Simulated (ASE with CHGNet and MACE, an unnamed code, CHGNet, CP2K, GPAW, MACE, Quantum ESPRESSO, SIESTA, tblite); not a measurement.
# Random packing of P38S62 (at. %) (64 atoms) in machine-learned potentials

Wanted: machine-learned potentials inputs and outputs for random packing of P38S62 (at. %) (64 atoms), checked against a plane-wave reference.

Main program and level: ASE with CHGNet and MACE; the method is named at each step.

**1. The starting structure**

The cell holds 64 atoms: 24 P and 40 S. Cell: a = 11.721 Å, b = 11.721 Å, c = 11.721 Å, α = 90.0°, β = 90.0°, γ = 90.0°. 64 atoms (24 P, 40 S) packed at random in a cube at 2.09 g/cm³ and pushed apart as soft spheres; a start for melting by ab initio MD, not an equilibrated structure. Then every atom was moved at random, 0.02 Å r.m.s. a Cartesian component.

The yardstick, on the same geometry:

- method: Kohn-Sham DFT, PBE, SSSP efficiency 1.3.0 pseudopotentials, plane waves (Quantum ESPRESSO 7.5); sssp-pbe-1.3.0-efficiency, cutoffs 45/360 Ry, Γ point
- r.m.s. force component: 0.9503 eV/Å
- longest force: 3.185 eV/Å
- pressure: -8.767 GPa
- time: 3.9 min on 4 MPI ranks of Arm Neoverse V2, shared host
- CPU time: 16 min

**2. CHGNet r2SCAN potential**

Method: machine-learned interatomic potential CHGNet r2SCAN, trained on r2SCAN plane-wave data.

File run.py:

```python
import numpy as np
from ase.io import read
import mlip  # loads the published weights by name

atoms = read("structure.xyz")
atoms.calc = mlip.calc("chgnet-r2scan")
energy = atoms.get_potential_energy()
forces = atoms.get_forces()
print(f"energy {energy:.6f} eV")
print("forces (eV/A)")
for i, (a, f) in enumerate(zip(atoms, forces)):
    print(f"{i:4d} {a.symbol:2s} {f[0]:10.5f} {f[1]:10.5f} {f[2]:10.5f}")
stress = -atoms.get_stress(voigt=False) * 160.21766
print("stress (GPa, compression positive)")
for row in stress:
    print(" ".join(f"{x:10.4f}" for x in row))
```

File structure.xyz:

```xyz
64
Lattice="11.72110 0.00000 0.00000 0.00000 11.72110 0.00000 0.00000 0.00000 11.72110" Properties=species:S:1:pos:R:3 pbc="T T T"
P 8.94226 8.89596 5.19749
P 3.87945 2.39427 3.82612
P 0.00609 1.68479 8.88506
P 0.91682 4.93599 11.35857
P 8.24017 6.43863 11.48433
P 5.43847 6.60085 2.47175
P 8.80946 8.02262 2.84342
P 7.36261 2.36438 11.58514
P 11.65113 2.45405 11.70586
P 9.90972 6.65254 8.97449
P 6.14537 0.21672 4.67695
P 10.95231 10.59001 4.85265
P 3.88801 5.43976 9.81759
P 7.44888 11.02276 11.38002
P 7.98183 3.85566 1.87256
P 9.60474 10.88140 2.88585
P 4.70684 9.99282 5.86723
P 1.87760 1.90984 7.16839
P 5.93779 8.81040 10.93532
P 3.97896 10.84987 8.97625
P 2.53774 8.75297 5.20827
P 2.52074 4.19826 6.16249
P 1.47475 5.93064 2.46167
P 2.07979 11.37392 4.28570
S 7.48451 2.17977 5.99288
S 5.96897 6.36608 10.54981
S 1.75840 4.95381 8.39055
S 7.64333 7.35487 6.78382
S 0.08052 3.34684 3.38365
S 4.49610 0.13749 2.03279
S 10.57818 11.30219 9.88980
S 1.71714 2.24400 1.82076
S 6.06262 8.87463 2.58427
S 4.82101 2.44666 6.26469
S 11.59393 10.87144 7.16183
S 11.44155 7.33577 5.27707
S 7.62680 4.67730 8.73351
S 2.87331 7.64251 8.51175
S 9.82732 4.46597 7.49353
S 6.07223 0.57023 7.07181
S 3.41717 4.66500 0.55652
S 8.80137 8.96817 7.96191
S 8.08369 11.00482 5.82890
S 11.22530 2.78646 6.33232
S 0.66658 8.33136 9.97044
S 3.50332 9.54344 3.19834
S 2.06033 10.85421 11.19764
S 10.14801 3.85601 10.03748
S 9.33468 0.77195 0.91612
S 6.52607 10.47116 8.94718
S 3.51422 5.12435 3.45995
S 4.45050 6.35354 7.30154
S 1.84490 11.29480 1.84853
S 7.72796 1.05033 9.18524
S 5.67993 3.75462 0.79258
S 2.20697 7.23122 11.72098
[... 4 atom lines left out ...]
S 5.53857 0.62579 10.53610
S 10.04838 1.09991 4.56056
S 5.52228 4.76521 5.81285
S 10.61264 7.71846 0.19633
```

On the command line:

```bash
$ OMP_NUM_THREADS=1 python run.py > output.txt
```

The program printed:

```text
CHGNet vr2scan initialized with 412,525 parameters
CHGNet will run on cpu
energy -491.879822 eV
forces (eV/A)
   0 P    -0.46664   -0.00507    0.08829
   1 P     0.12707   -0.68808    0.22747
   2 P    -0.44722   -1.05285   -0.02572
   3 P     0.84217    0.23726    0.97977
   4 P     0.34067    0.19221   -0.11698
   5 P     0.81915    1.78976   -0.11958
   6 P    -0.38380    0.33913    0.55296
   7 P    -0.47672    0.47065    1.22626
   8 P     0.65468    0.99926   -0.19186
   9 P    -1.00229   -0.41341   -0.27535
  10 P     1.04284   -0.76879    2.44928
  11 P     0.57016    1.46185    1.45243
  12 P    -0.49258   -1.38394   -0.53800
  13 P    -0.97641    1.05123   -1.39895
  14 P    -0.77422    0.30810   -0.84463
  15 P    -0.13659    1.13246   -0.28662
  16 P    -0.92771    0.45316   -0.70479
  17 P    -2.52971    1.23955   -0.08337
  18 P     0.69699   -0.25895   -0.91615
  19 P     0.66383   -0.22239    0.98977
  20 P     1.43559    2.11315   -1.46051
  21 P    -0.84469    0.49348    2.38113
  22 P     1.68148   -1.03716    0.20085
  23 P     1.18308   -1.88924   -1.21480
[...]
56 S    -0.17915    0.25925   -1.43107
  57 S    -0.13530    1.04058   -0.48460
  58 S    -0.29620    2.75945    0.33235
  59 S    -1.52166    0.28013   -0.68940
  60 S     1.63196   -0.66003    0.16397
  61 S     0.64188   -2.34058   -0.58882
  62 S    -1.37205   -0.56041    1.39837
  63 S     0.24939    0.48036   -0.59096
stress (GPa, compression positive)
   -8.3226    -0.7800    -0.1979
   -0.7800   -10.2522    -0.5446
   -0.1979    -0.5446    -8.8666
```

Banners, paths, timers and routine set-up lines are dropped from the logs unmarked, and long logs keep their key lines alone; longer cuts are marked.

Against the reference:

- r.m.s. force component: 1.137 eV/Å
- r.m.s. difference of force components: 502.8 meV/Å
- longest difference of force vectors: 1628 meV/Å
- force difference over r.m.s. force: 52.91 %
- slope of forces against the reference's: 1.075
- correlation of force components: 0.899
- pressure: -9.147 GPa
- pressure difference: -0.3798 GPa

Length of the force difference by element (eV/Å):

| element | atoms | mean | most |
| --- | --- | --- | --- |
| P | 24 | 0.71 | 1.4 |
| S | 40 | 0.84 | 1.6 |

Local excerpt of 9 atoms (numbers count through the whole input) about S28, which bears the longest force; x, y, z are measured from there.

| atom | x | y | z | distance (Å) | Fx | Fy | Fz (eV/Å) |
| --- | --- | --- | --- | --- | --- | --- | --- |
| S28 | 0.00 | 0.00 | 0.00 | 0.00 | 2.21 | 2.94 | 0.95 |
| S42 | 1.16 | 1.61 | 1.18 | 2.31 | -1.10 | -3.41 | -0.87 |
| P1 | 1.30 | 1.54 | -1.59 | 2.56 | -0.47 | -0.01 | 0.09 |
| P10 | 2.27 | -0.70 | 2.19 | 3.23 | -1.00 | -0.41 | -0.28 |
| S37 | -0.02 | -2.68 | 1.95 | 3.31 | 2.31 | 0.31 | -0.51 |
| S52 | -3.19 | -1.00 | 0.52 | 3.39 | -0.48 | -0.25 | 0.34 |
| S63 | -2.12 | -2.59 | -0.97 | 3.49 | -1.37 | -0.56 | 1.40 |
| S39 | 2.18 | -2.89 | 0.71 | 3.69 | -0.85 | 0.15 | 2.07 |
| S43 | 0.44 | 3.65 | -0.95 | 3.80 | -0.73 | -0.65 | -1.47 |

Atoms are counted from 1 here, from 0 in the log.

Forces lie 53 % from the reference's.

**3. MACE MPA-0 medium potential**

Method: machine-learned interatomic potential MACE MPA-0 medium, trained on PBE(+U) plane-wave data.

Changes to run.py since step 2:

```diff
@@ -5,3 +5,3 @@
 atoms = read("structure.xyz")
-atoms.calc = mlip.calc("chgnet-r2scan")
+atoms.calc = mlip.calc("mace-mpa-0-medium")
 energy = atoms.get_potential_energy()
```

structure.xyz is that of step 2.

The program printed:

```text
energy -234.611353 eV
forces (eV/A)
   0 P    -0.08840   -0.16190   -0.05731
   1 P    -0.12361   -0.97830    0.16170
   2 P    -0.66908   -0.57226    0.68592
   3 P     0.40115   -0.03191    0.68408
   4 P     0.59965   -0.11285   -0.73130
   5 P     0.65992    1.73173    0.26985
   6 P    -0.37099    0.38332    0.88115
   7 P     0.00565    0.97231    1.21965
   8 P     0.57924    1.27413   -0.75255
   9 P    -1.03746   -0.45719    0.64911
  10 P     0.27031   -1.21326    1.26879
  11 P     0.35765    1.40417    1.03328
  12 P    -1.45740   -0.64503   -1.31451
  13 P    -0.98777    0.75668   -1.77929
  14 P    -1.25470    0.21631   -1.76838
  15 P     0.49920    0.53705    0.00099
  16 P    -0.64882    0.31884   -0.49527
  17 P    -1.72808    0.67812   -0.17088
  18 P     0.41848    0.01607   -0.75650
  19 P     1.57630   -0.03443    1.09015
  20 P     1.09496    1.96529   -0.93662
  21 P    -0.39842   -0.17865    2.38528
  22 P     0.72538   -0.72458    0.28621
  23 P     0.32101   -1.42931   -0.20230
[...]
56 S     0.29212    0.52183   -0.60342
  57 S    -0.36992    0.95888   -0.52906
  58 S    -0.03225    1.37684    0.23819
  59 S    -1.86184    1.10196   -0.27038
  60 S     0.76622   -0.46272    0.30717
  61 S     0.60380   -1.95314   -0.46517
  62 S    -0.73209   -0.39207    0.55759
  63 S     0.02523    0.16363   -0.25307
stress (GPa, compression positive)
   -8.5174    -1.1530    -0.2928
   -1.1530    -9.7436    -0.2981
   -0.2928    -0.2981    -9.3314
```

Against the reference:

| Item | Value |
| --- | --- |
| r.m.s. force component | 0.9498 eV/Å |
| r.m.s. difference of force components | 282.7 meV/Å |
| longest difference of force vectors | 1086 meV/Å |
| force difference over r.m.s. force | 29.75 % |
| slope of forces against the reference's | 0.9553 |
| correlation of force components | 0.9557 |
| pressure | -9.197 GPa |
| pressure difference | -0.4302 GPa |

Against the first run (53 %), the force difference from the reference is 30 %.

**4. CHGNet 0.3.0 potential**

Method: machine-learned interatomic potential CHGNet 0.3.0, trained on PBE(+U) plane-wave data.

Changes to run.py since step 3:

```diff
@@ -5,3 +5,3 @@
 atoms = read("structure.xyz")
-atoms.calc = mlip.calc("mace-mpa-0-medium")
+atoms.calc = mlip.calc("chgnet-0.3.0")
 energy = atoms.get_potential_energy()
```

structure.xyz is that of step 3.

The program printed:

```text
CHGNet v0.3.0 initialized with 412,525 parameters
CHGNet will run on cpu
energy -255.840485 eV
forces (eV/A)
   0 P    -0.44830   -0.11486   -0.02643
   1 P     0.10501   -0.30810    0.51156
   2 P    -0.27225   -0.77065    0.10496
   3 P     0.71532   -0.27228    0.85795
   4 P     0.36799    0.30428   -0.87506
   5 P     0.71546    2.07977    0.19169
   6 P    -0.77508    0.95372    1.02186
   7 P    -0.41056    0.86910    1.44820
   8 P     0.90814    1.38061   -0.29826
   9 P    -1.49423   -0.55173   -0.22960
  10 P     0.72991   -1.24556    2.62148
  11 P    -0.03232    1.51558    1.28396
  12 P    -0.76359   -1.46917   -0.67924
  13 P    -1.21417    1.13765   -1.36412
  14 P    -1.23671   -0.09470   -1.30253
  15 P     0.09248    1.10680    0.05225
  16 P    -1.05137    0.25342   -0.84421
  17 P    -2.38483    1.12872    0.07571
  18 P     0.67518   -0.36547   -0.71398
  19 P     1.74244   -0.00800    1.26441
  20 P     1.79226    2.33904   -1.49143
  21 P    -0.82884    0.34775    2.49793
  22 P     1.87835   -1.05987    0.22757
  23 P     1.17426   -1.69003   -1.79333
[...]
56 S    -0.05962    0.23590   -1.12592
  57 S    -0.02184    0.73867   -0.35821
  58 S    -0.35013    3.16422    0.40099
  59 S    -1.22514    0.21203   -0.25480
  60 S     1.02255   -0.75260    0.50402
  61 S     0.58737   -2.78222   -0.76342
  62 S    -1.06663   -0.54734    0.98301
  63 S    -0.18425    0.02167   -0.49958
stress (GPa, compression positive)
   -8.7170    -1.1825    -0.6085
   -1.1825   -10.4318    -0.6199
   -0.6085    -0.6199    -9.3317
```

Numbers from this run, and their distance from the reference:

| Property | Result |
| --- | --- |
| r.m.s. force component | 1.172 eV/Å |
| r.m.s. difference of force components | 486.8 meV/Å |
| longest difference of force vectors | 1953 meV/Å |
| force difference over r.m.s. force | 51.23 % |
| slope of forces against the reference's | 1.129 |
| correlation of force components | 0.9157 |
| pressure | -9.493 GPa |
| pressure difference | -0.7262 GPa |

Against the first run (53 %), the force difference from the reference is 51 %.

**5. The ladder**

Differences are against the plane-wave reference, forces as r.m.s. over components; share is that over the reference's r.m.s. force, slope the least-squares factor from reference forces to these. Total energies of different programs have different zeros and aren't compared.

| run | Δ force, r.m.s. (meV/Å) | share (%) | slope | Δ pressure (GPa) | cores | CPU time | memory (GiB) |
| --- | --- | --- | --- | --- | --- | --- | --- |
| reference | - | - | - | - | 4 | 16 min | 3.8 |
| CHGNet r2SCAN potential | 503 | 52.9 | 1.075 | -0.380 | 1 | - | - |
| MACE MPA-0 medium potential | 283 | 29.8 | 0.955 | -0.430 | 1 | - | - |
| CHGNet 0.3.0 potential | 487 | 51.2 | 1.129 | -0.726 | 1 | - | - |

CPU time is summed over cores on a shared host, where runs went side by side, so it is rough. Memory under MPI is the largest rank's times the ranks.

**6. Summary of results**

| Property | Result |
| --- | --- |
| nearest in forces | MACE MPA-0 medium potential, 30 % |

**Reading.** Machine-learned potentials differ by 30 % (MACE MPA-0 medium potential) to 53 % (CHGNet r2SCAN potential); they were trained on other programs' data, some at another functional. The reference's pressure holds the uncorrected Pulay stress of its 45 Ry basis, so small pressure differences, and their order, may be the reference's own error. Machine-learned potentials mimic data converged in k, so the reference's own k-point error enters their differences. The reference's pressure of -8.8 GPa belongs to a cell and atoms that aren't relaxed at this level. The electronic-structure runs sample only Γ, in a cell whose shortest periodic width is 12 Å, which is coarse for a cell with partly filled levels.

[Also dropped from logs without a mark: logging warnings of Python, and SIESTA's first energy breakdown and zero terms.]

[Logs are printed without paths, hosts, clocks, repeated set-up lines and the standing remarks that a program may print on its own settings, such as how far it seeks lower states.]

[Hosts, paths, dates, database ids (printed as entryN), source tags and the programs' standing remarks are cut or masked in the printed files.]
